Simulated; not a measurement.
# Simulated STM of 1T-VSe2, 3 layers, AB, part 2 of 3

What would an STM show on 1T-VSe2, 3 layers, AB at several biases?

Plane-wave DFT, PBE-D3(BJ), built-in PAW (the session's first sound run).

So far. Step 2 (Relaxation): The lattice constant a goes from 3.330 to 3.280 Å.

## (3) Images and spectra

This step: plane-wave DFT, PBE-D3(BJ), built-in PAW; Tersoff-Hamann images.

In the Tersoff-Hamann model the current follows the density of the states between the Fermi level and the bias, at the tip's place. That density is a faint tail, so the mesh is dense, empty bands are added and converged tightly, and narrow windows give the spectrum.

The cell differs from the one that the last finished run ended in (c 64.375 → 33.042 Å).

File input.yaml:

```yaml
crystal:
  lattice:
    - [3.2801317565, 0.0, 0.0]
    - [-1.6400658782, 2.8406774289, 0.0]
    - [0.0, 0.0, 33.0424601067]
  atoms:
    - { symbol: Se, position: [0.6666666667, 0.3333333333, 0.2572447685], spin: -0.02 }
    - { symbol: V, position: [0.0, 0.0, 0.3055270229], spin: 0.42 }
    - { symbol: Se, position: [0.3333333333, 0.6666666667, 0.3533827159], spin: -0.02 }
    - { symbol: Se, position: [0.0, 0.0, 0.4451501802], spin: 0.02 }
    - { symbol: V, position: [0.3333333333, 0.6666666667, 0.4931137159], spin: -0.36 }
    - { symbol: Se, position: [0.6666666667, 0.3333333333, 0.5410953366], spin: 0.02 }
    - { symbol: Se, position: [0.6666666667, 0.3333333333, 0.6466137744], spin: -0.02 }
    - { symbol: V, position: [0.0, 0.0, 0.6944724866], spin: 0.43 }
    - { symbol: Se, position: [0.3333333333, 0.6666666667, 0.7427552315], spin: -0.03 }
magnetization:
  spin_polarized: true
kpoints:
  mp_grid: { grid: [24, 24, 1] }
hamiltonian:
  xc: pbe
  dispersion: d3bj
scf:
  occupations: { method: fermi_dirac, width: 0.05 }
  convergence: { dr2_threshold: 1.0e-09 }
  n_extra_bands: 16
efield:
  axis: 3
  dipole_correction: true
  ramp_position: 0.97
  ramp_width: 0.06
output:
  band_densities:
    - { e_range: [-1.0, 0] }
    - { e_range: [-1.5, 0] }
    - { e_range: [-2.5, 0] }
    - { e_range: [0, 1.0] }
    - { e_range: [0, 1.5] }
    - { e_range: [0, 2.5] }
    - { e_range: [-3.0, -2.8] }
    - { e_range: [-2.8, -2.6] }
    - { e_range: [-2.6, -2.4] }
    - { e_range: [-2.4, -2.2] }
    - { e_range: [-2.2, -2.0] }
    - { e_range: [-2.0, -1.8] }
    - { e_range: [-1.8, -1.6] }
    - { e_range: [-1.6, -1.4] }
    - { e_range: [-1.4, -1.2] }
    - { e_range: [-1.2, -1.0] }
    - { e_range: [-1.0, -0.8] }
    - { e_range: [-0.8, -0.6] }
    - { e_range: [-0.6, -0.4] }
    - { e_range: [-0.4, -0.2] }
    - { e_range: [-0.2, 0.0] }
    - { e_range: [0.0, 0.2] }
    - { e_range: [0.2, 0.4] }
    - { e_range: [0.4, 0.6] }
    - { e_range: [0.6, 0.8] }
    - { e_range: [0.8, 1.0] }
    - { e_range: [1.0, 1.2] }
    - { e_range: [1.2, 1.4] }
    - { e_range: [1.4, 1.6] }
    - { e_range: [1.6, 1.8] }
    - { e_range: [1.8, 2.0] }
    - { e_range: [2.0, 2.2] }
    - { e_range: [2.2, 2.4] }
    - { e_range: [2.4, 2.6] }
    - { e_range: [2.6, 2.8] }
    - { e_range: [2.8, 3.0] }
  band_residual_tolerance: 0.0001
  dos: { projected: true, e_range: [-5, 4] }
  write_potential: true
  write_density: true
  volumetric_format: npy
```

Launch:

```bash
dft run input.yaml --threads 4 --pin off --max-ram 12288MiB --backend cpu --events-out ev --progress --plain --runs-dir out
```

Numbers of over 12 decimals in the logs are rounded to 6 here.

What it wrote:

```text
[...]
Crystal: 9 atoms, lattice volume = 307.883 Å³
Basis set: ecut = 420 eV, 6099 PW (Γ)
Bands: 84, of which v1, the nominal top of the filled ones, is band 68 counted from 1 (67 counted from 0)
Symmetry: 6 space group operations
k-points: 61 of 576 (time reversal used)
[...]
Starting moments: Σ|m| = 1.34 μB on 9 of 9 sites
[...]
SCF iter   1: F=—  HF=-41558.958677 eV  |F-HF|=—  |Δ(HF+E_count)|=         —  Δρ=1.62e-2 (↑1.62e-2 ↓1.40e-2)  dr2=4.58e0  dr2_m=1.09e-1  M=0.181 μB ∫|m|=0.601 μB  β_m=0.51  ethr=3.10e-3  p=-0.000 e·Å  D=-5.55e-7 V/Å  ΔV_dip=0.00 eV  dr2_dipole=1.91e-3  V_vac-E_F(+/−)=5.62/5.62 eV  ⟨swp⟩=7.2  Hψ=38801  notcnv=0  defer=108
[...]
efield: sawtooth ramp at fractional position 0.9700 (set: `efield.ramp_position`, or a place that a band, a saddle search or an elastic batch's reference lends), width 0.0600; the density the first Hamiltonian is built on has a dipole p = -0.000 e·Å; the dipole correction subtracts the counter field D = -5.55e-7 V/Å, which shifts the + side's vacuum level by +0.00 eV against the − side's; the planar-averaged density in the ramp window peaks in size at 8.1e-6 e/Å³
[...]
SCF iter   2: F=—  HF=-41559.558016 eV  |F-HF|=—  |Δ(HF+E_count)|=   5.99e-1  Δρ=9.14e-3 (↑9.14e-3 ↓8.07e-3)  dr2=9.80e-1  dr2_m=3.51e-2  M=0.173 μB ∫|m|=0.534 μB  β_m=0.43  ethr=3.10e-3  p=0.001 e·Å  D=5.91e-4 V/Å  ΔV_dip=-0.02 eV  dr2_dipole=9.08e-4  V_vac-E_F(+/−)=5.09/5.11 eV  ⟨swp⟩=2.0  Hψ=15042  notcnv=0  defer=366
density mixer auto → msr1: a metal under ldos (density of states about μ 1.13 of a free-electron gas's, 78 screened modes)
SCF iter   3: F=—  HF=-41561.161024 eV  |F-HF|=—  |Δ(HF+E_count)|=    1.60e0  Δρ=3.25e-3 (↑3.17e-3 ↓3.25e-3)  dr2=1.02e-1  dr2_m=1.81e-4  M=0.205 μB ∫|m|=0.580 μB  β_m=0.55  ethr=7.26e-4  p=0.001 e·Å  D=5.19e-4 V/Å  ΔV_dip=-0.02 eV  dr2_dipole=2.12e-4  V_vac-E_F(+/−)=4.81/4.83 eV  ⟨swp⟩=2.0  Hψ=14439  notcnv=0  defer=366
[...]
SCF iter  17: F=-41561.464625 eV  HF=-41561.464625 eV  |F-HF|=4.07e-10  |Δ(HF+E_count)|=  2.26e-10  Δρ=7.65e-8 (↑7.65e-8 ↓5.38e-8)  dr2=3.56e-10  dr2_m=1.19e-12  M=0.493 μB ∫|m|=1.712 μB  ethr=1.00e-12  p=0.001 e·Å  D=3.58e-4 V/Å  ΔV_dip=-0.01 eV  dr2_dipole=1.96e-10  V_vac-E_F(+/−)=4.97/4.98 eV  ⟨swp⟩=14.6  Hψ=38332  notcnv=0
SCF 1 converged in 17 iterations: F = -41561.464625 eV  dr2 = 3.56e-10
[...]
solved again in the potential of the output density, not every published eigenvalue holds within its bar: in spin ↑, 2177 eigenvalues moved, the lowest at band 0; the one that moved furthest (k=60, band 0), published at -60.597 eV, moved by 0.00028 eV, against a bar of 0.00013 eV; in spin ↓, 2202 eigenvalues moved, the lowest at band 1; the one that moved furthest (k=60, band 1), published at -60.139 eV, moved by 0.0 [...]
[...]
NSCF: frozen V_eff on 58 k-points
efield: sawtooth ramp at fractional position 0.9700 (kept from the solve that this one continues, or follows in the run), width 0.0600; the density the first Hamiltonian is built on has a dipole p = 0.001 e·Å; the dipole correction subtracts the counter field D = 3.58e-4 V/Å, which shifts the + side's vacuum level by -0.01 eV against the − side's; the planar-averaged density in the ramp window peaks in size at 6.7e-6 e/Å³
SCF converged after 17 iterations
Magnetization: 0.4931 μB (67.7465 up, 67.2535 down)
Absolute magnetization: 1.7048 μB (∫|ρ↑−ρ↓|, with the PAW one-centre terms)
[...]
Per-site moments (μB) at R_I (Å): [(-0.025941, 1.021436), (0.425079, 1.017700), (-0.021240, 1.017700), (0.022443, 1.018643), (-0.381718, 1.018643), (0.023257, 1.018801), (-0.021644, 1.017726), (0.424143, 1.017726), (-0.026142, 1.021440)]
Free energy (F): -41561.464625 eV
[...]
Internal energy: -41561.421546 eV  (E = F + TS)
E sigma→0 (E₀):  -41561.443086 eV
Entropy (-TS):   -0.043079 eV (-4.787 meV/atom)
Fermi energy:    4.246976 eV
Dipole field:    D = 0.000343 V/Å  (p = 0.000584 e·Å, saw-weighted, corrected)
Work function:   Φ+ = 4.9691 eV   Φ− = 4.9804 eV
Levels:          The Fermi level and band energies are counted from a zero that moves with the ramp; work functions are not
[...]
--- Band table (eV; the first three rows and the last of 122) ---
  k-point 0 ↑: bands = [... 64 lower, 3.9850, 4.1841, 4.4145, 4.4145, 4.7076, 5.2113, 5.2113, 5.3112, ... 12 higher]
  k-point 1 ↑: bands = [... 64 lower, 3.9421, 4.1539, 4.2905, 4.3309, 4.6173, 5.2156, 5.2651, 5.2761, ... 12 higher]
  k-point 2 ↑: bands = [... 64 lower, 3.8490, 3.9507, 4.1093, 4.1410, 4.5180, 5.1098, 5.1907, 5.3614, ... 12 higher]
  k-point 60 ↓: bands = [... 64 lower, 1.5976, 1.8661, 4.8807, 4.9289, 4.9528, 5.3200, 5.3283, 5.3389, ... 12 higher]
--- Band densities, each state counted as filled ---
  window                                       electrons  max residual (eV)  cut levels
  e_range: [-1, 0]                   2.588542 + 2.255208             2.0e-6           0
  e_range: [-1.5, 0]                 3.762153 + 3.329861             2.0e-6           0
  e_range: [-2.5, 0]                 8.293403 + 7.970486             2.6e-6           0
  e_range: [0, 1]                    3.946181 + 3.248264             4.5e-5           0
  e_range: [0, 1.5]                  6.843750 + 6.750000             4.5e-5           0
  e_range: [0, 2.5]                  9.269097 + 9.569444             4.5e-5           0
  e_range: [-3, -2.8]                0.699653 + 0.585069             2.0e-6           0
  e_range: [-2.8, -2.6]              1.065972 + 1.118056             2.1e-6           0
  e_range: [-2.6, -2.4]              1.145833 + 1.156250             2.7e-6           0
  e_range: [-2.4, -2.2]              1.369792 + 1.159722             2.6e-6           0
  e_range: [-2.2, -2]                1.177083 + 1.397569             1.9e-6           0
  e_range: [-2, -1.8]                0.697917 + 0.718750             1.8e-6           0
  e_range: [-1.8, -1.6]              0.572917 + 0.510417             1.8e-6           0
  e_range: [-1.6, -1.4]              0.395833 + 0.468750             1.6e-6           0
  e_range: [-1.4, -1.2]              0.480903 + 0.387153             1.5e-6           0
  e_range: [-1.2, -1]                0.505208 + 0.510417             1.8e-6           0
  e_range: [-1, -0.8]                0.463542 + 0.473958             1.6e-6           0
  e_range: [-0.8, -0.6]              0.385417 + 0.312500             1.8e-6           0
  e_range: [-0.6, -0.4]              0.354167 + 0.296875             1.6e-6           0
  e_range: [-0.4, -0.2]              0.789931 + 0.640625             1.9e-6           0
  e_range: [-0.2, 0]                 0.595486 + 0.531250             2.0e-6           0
  e_range: [0, 0.2]                  0.493056 + 0.576389             3.0e-6           0
  e_range: [0.2, 0.4]                0.510417 + 0.682292             6.2e-6           0
  e_range: [0.4, 0.6]                0.324653 + 0.314236             2.5e-5           0
  e_range: [0.6, 0.8]                1.437500 + 0.703125             4.5e-5           0
  e_range: [0.8, 1]                  1.180556 + 0.972222             3.7e-5           0
  e_range: [1, 1.2]                  1.991319 + 2.074653             3.5e-5           0
  e_range: [1.2, 1.4]                0.552083 + 0.864583             3.3e-5           0
  e_range: [1.4, 1.6]                0.739583 + 1.364583             3.3e-5           0
  e_range: [1.6, 1.8]                0.119792 + 0.270833             3.4e-5           0
  e_range: [1.8, 2]                  0.333333 + 0.187500             1.5e-6           0
  e_range: [2, 2.2]                  0.593750 + 0.458333             1.9e-6           0
  e_range: [2.2, 2.4]                0.711806 + 0.753472             2.3e-6           0
  e_range: [2.4, 2.6]                0.524306 + 0.611111             1.9e-6           0
  e_range: [2.6, 2.8]                0.572917 + 0.548611             1.9e-6           0
  e_range: [2.8, 3]                  1.206597 + 1.008681             2.1e-6           0
```

Elapsed: 5 min, on 4 threads of Arm Neoverse V2, shared host; peak memory 3.2 GiB.

The column dr2 measures how far the density is from self-consistency, as an energy; F and HF (Harris–Foulkes) agree once it is small.

Numbers from this step:

- energy at zero smearing: -41561.4431 eV
- total moment: 0.4931 μB
- work function, upper face: 4.969 eV
- dipole along the normal: 5.84e-4 e·Å
- decay constant at -1 V: 1.240 Å⁻¹
- decay constant at -1.5 V: 1.262 Å⁻¹
- decay constant at -2.5 V: 1.325 Å⁻¹
- decay constant at +1 V: 1.159 Å⁻¹
- decay constant at +1.5 V: 1.122 Å⁻¹
- decay constant at +2.5 V: 1.048 Å⁻¹

Tip height over the top atom over a1 and a2. Constant current at the density 2.520e-06 e/Å^3, sample bias +1.5 V.

Values in Å, 12 rows by 16 columns, each cell a mean:
```
4.993 4.994 4.995 4.997 4.999 5.001 5.002 5.003 5.003 5.002 5.001 4.998 4.997 4.994 4.994 4.993
4.995 4.996 4.998 5.000 5.002 5.003 5.004 5.004 5.004 5.002 5.000 4.998 4.996 4.995 4.994 4.994
4.997 4.998 5.000 5.002 5.004 5.005 5.005 5.005 5.004 5.002 5.000 4.998 4.997 4.996 4.995 4.995
5.000 5.001 5.003 5.004 5.006 5.006 5.006 5.005 5.004 5.002 5.001 4.999 4.998 4.998 4.998 4.998
5.002 5.003 5.004 5.005 5.006 5.006 5.005 5.004 5.003 5.002 5.001 5.000 5.000 4.999 4.999 5.000
5.002 5.003 5.004 5.004 5.005 5.004 5.004 5.003 5.002 5.002 5.001 5.001 5.001 5.001 5.001 5.002
5.002 5.002 5.003 5.003 5.002 5.002 5.002 5.002 5.002 5.002 5.002 5.002 5.002 5.002 5.002 5.002
5.000 5.000 5.000 5.000 5.000 5.000 5.001 5.001 5.002 5.002 5.003 5.003 5.002 5.002 5.001 5.001
4.998 4.997 4.997 4.997 4.998 4.999 4.999 5.001 5.001 5.002 5.003 5.002 5.001 5.001 4.999 4.999
4.995 4.995 4.995 4.995 4.996 4.998 4.999 5.001 5.001 5.002 5.002 5.001 5.000 4.999 4.997 4.996
4.993 4.993 4.994 4.995 4.996 4.998 4.999 5.001 5.002 5.002 5.001 5.000 4.998 4.997 4.995 4.994
4.993 4.993 4.994 4.995 4.997 4.999 5.001 5.002 5.002 5.002 5.001 4.999 4.997 4.995 4.994 4.993
```
Columns: a1 from 0 to 0.958; rows upwards: a2 from 0 to 0.958.

Tip height over the top atom over a1 and a2. Constant current at the density 1.213e-04 e/Å^3, sample bias +1 V.

Ten even steps from '0' (2.87 Å) to '9' (3.09 Å):
```
001234556777777655432100
012245667788877665422100
122456678888887665422111
234566788999887665432111
345667889999887665432222
456678999999987665433233
556788999999887655433334
567889999999887655444445
677899999999877655444455
778899999998877655555556
778899999988776655555566
778888988887776655555667
777888888777766655556667
777777777776666555556666
666666666666665555556666
556666655555555555555555
555555555555555555555555
444444444455555555555444
332233334455555555554433
222222334455566655544332
111112234455666655443221
000112334556666655433211
000112345566776655432110
000123455677777655432100
```
Columns: a1 from 0 to 0.958; rows upwards: a2 from 0 to 0.958.

Tip height over the top atom over a1 and a2. Constant current at the density 4.328e-04 e/Å^3, sample bias +2.5 V, tip polarisation 0.4 along the up spin.

Ten even steps from '_' (2.93 Å) to '@' (3.03 Å):
```
____..::--==++**##%%%%%%%%%%%%##**++==--::..____
__..::--==++**####%%%%%%%%%%####**++==--::..____
..::--==++++**##%%%%%%%%%%%%##**++++==--::......
::--==++++**####%%%%%%%%%%####**++++==--::::::::
--==++++**####%%%%%%%%%%%%####**++++==----------
++++****####%%%%%%%%%%%%%%####****++++==========
****######%%%%%%%%%%%%%%%%######****++++++++++++
######%%%%%%%%%%%%%%%%%%%%%%######**************
##%%%%%%%%%%%%%%%%%%%%%%%%%%%%##################
%%%%%%%%%%%%%%%%%%%%%%%%%%%%%%%%%%%%######%%%%%%
%%%%%%%%%%%%%%%%%%%%%%%%%%%%%%%%%%%%%%%%%%%%%%%%
@@%%%%%%%%%%%%%%%%%%%%%%@@@@@@@@@@@@@@@@@@@@@@@@
%%%%%%%%########%%%%%%%%@@@@@@@@@@@@@@@@@@@@@@@@
%%%%##############%%%%%%@@@@@@@@@@@@@@@@@@@@@@%%
######********######%%%%@@@@@@@@@@@@@@@@@@@@%%%%
##****++++++****####%%%%@@@@@@@@@@@@@@@@@@%%%%##
**++++++++++++****##%%%%@@@@@@@@@@@@@@@@%%%%##**
++==========++++**####%%@@@@@@@@@@@@@@%%####**++
------------==++**####%%@@@@@@@@@@@@%%####**++==
::::::::::--==++**####%%@@@@@@@@@@%%####**++==--
........::--==++**##%%%%@@@@@@@@%%%%##**++==--::
______..::--==++**##%%%%@@@@@@%%%%##**++==--::..
______..::--==++**##%%%%@@@@%%%%##**++==--::..__
______..::--++**####%%%%@@%%%%####**++--::..____
```
Columns: a1 from 0 to 0.958; rows upwards: a2 from 0 to 0.958.

Tip height over the top atom over a1 and a2. Constant current at the density 6.667e-06 e/Å^3, sample bias +2.5 V, tip polarisation 0.4 along the up spin.

Ten even steps from '_' (4.994 Å) to '@' (5.009 Å):
```
________..::::--================--::::..________
________..::::----==========----::::..__________
______..::::::------====------::::::..__________
......::::::::--------------::::::::......______
..::::::::::::------------::::::::::::..........
::::::::::::--------------::::::::::::::::::::::
------------------------------------------------
====--------------------------==================
======--------------------==========++++++++====
========--------------========++**************++
++======------------======++******########******
++====--------------====++****##%%%%%%%%%%##****
++====----::::----====++****##%%%%%%%%%%%%##****
====----::::::----====****##%%@@@@@@@@@@%%##****
====--::::::::--====++**##%%@@@@@@@@@@@@%%##**++
==--::::::::::--====****%%%%@@@@@@@@@@%%%%****==
--::::::::::::--====**##%%%%@@@@@@@@%%%%##**====
::::......::::--==++**##%%%%@@@@@@%%%%##**++==--
....____....::--==++**##%%%%@@@@%%%%##**++==--::
..______....::--==++**##%%%%%%%%%%##**++==--::..
__________..::--==++****########****++==--::..__
__________..::--====**************====--::..____
__________..::--====++********++====--::..______
________....::--======++++++======--::....______
```
Columns: a1 from 0 to 0.958; rows upwards: a2 from 0 to 0.958.

Density over a1 and a2. Constant height 5 Å over the top atom, sample bias +1 V, tip polarisation 0.4 along the up spin.

Values in units of 1e-6 e/Å³, 12 rows by 16 columns, each cell a mean:
```
1.3 1.3 1.3 1.3 1.3 1.3 1.3 1.3 1.3 1.3 1.3 1.3 1.3 1.3 1.3 1.3
1.3 1.3 1.3 1.3 1.3 1.3 1.4 1.4 1.3 1.3 1.3 1.3 1.3 1.3 1.3 1.3
1.3 1.3 1.3 1.3 1.4 1.4 1.4 1.4 1.4 1.3 1.3 1.3 1.3 1.3 1.3 1.3
1.3 1.3 1.3 1.4 1.4 1.4 1.4 1.4 1.3 1.3 1.3 1.3 1.3 1.3 1.3 1.3
1.3 1.3 1.4 1.4 1.4 1.4 1.4 1.4 1.3 1.3 1.3 1.3 1.3 1.3 1.3 1.3
1.3 1.3 1.4 1.4 1.4 1.4 1.4 1.3 1.3 1.3 1.3 1.3 1.3 1.3 1.3 1.3
1.3 1.3 1.3 1.3 1.3 1.3 1.3 1.3 1.3 1.3 1.3 1.3 1.3 1.3 1.3 1.3
1.3 1.3 1.3 1.3 1.3 1.3 1.3 1.3 1.3 1.3 1.3 1.3 1.3 1.3 1.3 1.3
1.3 1.3 1.3 1.3 1.3 1.3 1.3 1.3 1.3 1.3 1.3 1.3 1.3 1.3 1.3 1.3
1.3 1.3 1.3 1.3 1.3 1.3 1.3 1.3 1.3 1.3 1.3 1.3 1.3 1.3 1.3 1.3
1.3 1.3 1.3 1.3 1.3 1.3 1.3 1.3 1.3 1.3 1.3 1.3 1.3 1.3 1.3 1.3
1.3 1.3 1.3 1.3 1.3 1.3 1.3 1.3 1.3 1.3 1.3 1.3 1.3 1.3 1.3 1.3
```
Columns: a1 from 0 to 0.958; rows upwards: a2 from 0 to 0.958.

Local density of states 4 A over the top atom against energy, zero at the Fermi level; values in e/(Å³ eV):

```
energy (eV)  mean over the cell  over Se (atom 9)  over V (atom 8)
      -2.90              1.8e-6            2.6e-6           1.5e-6
      -2.70              3.3e-6            6.5e-6           1.7e-6
      -2.50              2.9e-6            5.1e-6           1.7e-6
      -2.30              2.3e-6            4.1e-6           1.2e-6
      -2.10              4.1e-6            6.5e-6           2.6e-6
      -1.90              7.3e-6            9.5e-6           6.0e-6
      -1.70              7.8e-6            9.6e-6           6.8e-6
      -1.50              7.7e-6            9.5e-6           6.6e-6
      -1.30              4.4e-6            5.4e-6           3.7e-6
      -1.10              8.2e-6            9.5e-6           7.4e-6
      -0.90              4.9e-6            5.8e-6           4.3e-6
      -0.70              2.4e-6            2.9e-6           2.1e-6
      -0.50              2.3e-6            2.8e-6           1.9e-6
      -0.30              1.1e-5            1.3e-5           9.9e-6
      -0.10              4.6e-6            5.8e-6           3.6e-6
       0.10              5.3e-6            6.6e-6           4.2e-6
       0.30              9.2e-6            1.1e-5           7.9e-6
       0.50              2.4e-6            3.2e-6           1.5e-6
       0.70              1.8e-5            1.9e-5           1.7e-5
       0.90              2.6e-5            2.6e-5           2.5e-5
       1.10              3.7e-5            3.7e-5           3.7e-5
       1.30              1.3e-5            1.3e-5           1.3e-5
       1.50              1.4e-5            1.4e-5           1.5e-5
       1.70              8.5e-7            5.0e-7           7.4e-7
       1.90              7.9e-6            6.8e-6           6.3e-6
       2.10              4.1e-5            4.0e-5           3.9e-5
       2.30              6.6e-5            6.5e-5           6.4e-5
       2.50              5.8e-5            5.7e-5           5.8e-5
       2.70              6.7e-5            6.8e-5           6.8e-5
       2.90              7.4e-5            8.0e-5           7.6e-5
```

(Part 2 of 3 ends here.)

[Logs are printed without paths, hosts, clocks, repeated set-up lines and the standing remarks that a program may print on its own settings, such as how far it seeks lower states.]

[Hosts, paths, dates, database ids (printed as entryN), source tags and the programs' standing remarks are cut or masked in the printed files.]
